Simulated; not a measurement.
## arsenene bilayer, AB: dipole of the cell against applied field, fitted and tested on a withheld row

System: arsenene bilayer, AB, 4 As in the cell. Cell as run: a = 3.669, b = 3.669, c = 22.925 Å, angles 90.0, 90.0, 120.0°, 4 atoms. From the study “Arsenene bilayer (AB) in a perpendicular field”.

Method: plane-wave DFT, PBE-D3(BJ), built-in PAW; response to a field along the normal, atoms held. The program's warnings: xc potential rough in thin density. Semilocal functionals give gaps that are too small, and excitons are not included. Spin-orbit coupling is left out.

Results; the value marked ? is withheld:

```tsv
applied field (V/Å)	dipole of the cell (e·Å)
-0.4	-0.1922
-0.3	-0.1441
-0.2	-0.0960
-0.1	-0.0480
-0.05	-0.0240
0	0.0000
0.05	?
0.1	0.0480
0.2	0.0960
0.3	0.1441
0.4	0.1922
```

Fit the rows given and predict the dipole of the cell at applied field = 0.05 V/Å.

**Law.** In a weak field the induced dipole is proportional to the field, so the points should lie on a straight line whose intercept is the permanent dipole. In symbols, p = c0 + c1 F, with dipole of the cell in e·Å.

**Fit.** Least squares on 10 rows: the means are -0.005 for F and -0.0024 for the value; the sums about the means are Sxx = 0.60225 and Sxy = 0.2893. So c1 = Sxy/Sxx = 0.480365 and c0 = -0.0024 − c1 × (-0.005) = 1.8265e-6.

```tsv
applied field (V/Å)	computed	fit	computed − fit
-0.4	-0.1922	-0.19214	-0.00006
-0.3	-0.1441	-0.14411	0.00001
-0.2	-0.0960	-0.09607	0.00007
-0.1	-0.0480	-0.04803	0.00003
-0.05	-0.0240	-0.02402	0.00002
0	0.0000	0.00000	0.00000
0.1	0.0480	0.04804	-0.00004
0.2	0.0960	0.09607	-0.00007
0.3	0.1441	0.14411	-0.00001
0.4	0.1922	0.19215	0.00005
```

The slope, 0.48 e Å²/V, is the response of the cell; times 14.40 eV Å it is a polarisability volume α of 6.92 Å³. Over the cell's area of 11.66 Å², 4πα/A = 7.46 Å, which in a slab model is d (1 − 1/ε).

**Prediction.** At applied field = 0.05 V/Å the law predicts 0.02402 e·Å. The computed value is 0.0240 e·Å, within one unit of its last digit of the prediction. The row lies between fitted rows, so this is an interpolation. The miss is of the size of the rounding of the printed values.

Measured cost of this study's runs, whether or not they are used above (PBE-D3(BJ), As, 4 atoms, k-mesh 18×18×1, cutoff 420 eV), all on 4 threads of Intel Xeon at 2.50GHz (Skylake/Cascade Lake), shared host:

| run | runs | wall time |
| --- | --- | --- |
| SCF, bands and DOS | 1 | 25 s |
| SCF and bands | 10 | 23 to 25 s each |

[Logs are printed without paths, hosts, clocks, repeated set-up lines and the standing remarks that a program may print on its own settings, such as how far it seeks lower states.]

[Hosts, paths, dates, database ids (printed as entryN), source tags and the programs' standing remarks are cut or masked in the printed files.]

[Maps of the electrostatic potential energy from the program leave out the sawtooth potential of an applied field or a dipole correction, so their vacuum need not be flat; planar profiles and work functions include it.]
